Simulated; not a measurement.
Entries from a set of simulations; values are calculated unless marked as measured.

### V2CO2 MXene monolayer in a perpendicular field

The cell holds 5 atoms: 2 O, 2 V and 1 C. Cell: a = 2.877 Å, b = 2.877 Å, c = 22.417 Å, α = 90.0°, β = 90.0°, γ = 120.0°. Vacuum lies along c.

```xyz
5
Lattice="2.8766 0.0000 0.0000 -1.4383 2.4912 0.0000 0.0000 0.0000 22.4169" Properties=species:S:1:pos:R:3
O     0.0000    1.6608    9.0000
V     1.4383    0.8304   10.0236
C     0.0000    0.0000   11.2084
V     0.0000    1.6608   12.3933
O     1.4383    0.8304   13.4169
```

```yaml
method: plane-wave DFT, PBE-D3(BJ), built-in PAW (set soft_1); PAW set soft_1 (and 1 further level or step)
program: unnamed code
settings_of_one_run: cutoff 420 eV, 18×18×1 k-mesh, smearing width 0.02585 eV, 1 layers, stack V2CO2 MXene monolayer, PAW set soft 1
cost: 4 runs, 1.7 min in all on 2 threads of Intel Xeon Platinum 8559C (Emerald Rapids), shared host (the runs of this entry)
notes: The program’s warnings: xc potential rough in thin density. The first relaxation ran with spin and lost its moment, and the later runs have none; other magnetic states were not tried. The MXene’s terminations sit over the metal atoms of its far layer; the site over carbon or nitrogen, which some compounds prefer, was not run.
gap_without_field: none
work_function_upper_face: 6.60 eV
equivalent_conductor_thickness_atoms_held: 5.49 Å
```

The induced dipole equals that of a perfect conductor 5.49 Å thick, while the outer atoms lie 4.42 Å apart. There is no gap over 0.03 eV, with or without the field.

[Logs are printed without paths, hosts, clocks, repeated set-up lines and the standing remarks that a program may print on its own settings, such as how far it seeks lower states.]

[Hosts, paths, dates, database ids (printed as entryN), source tags and the programs' standing remarks are cut or masked in the printed files.]

[Maps of the electrostatic potential energy from the program leave out the sawtooth potential of an applied field or a dipole correction, so their vacuum need not be flat; planar profiles and work functions include it.]
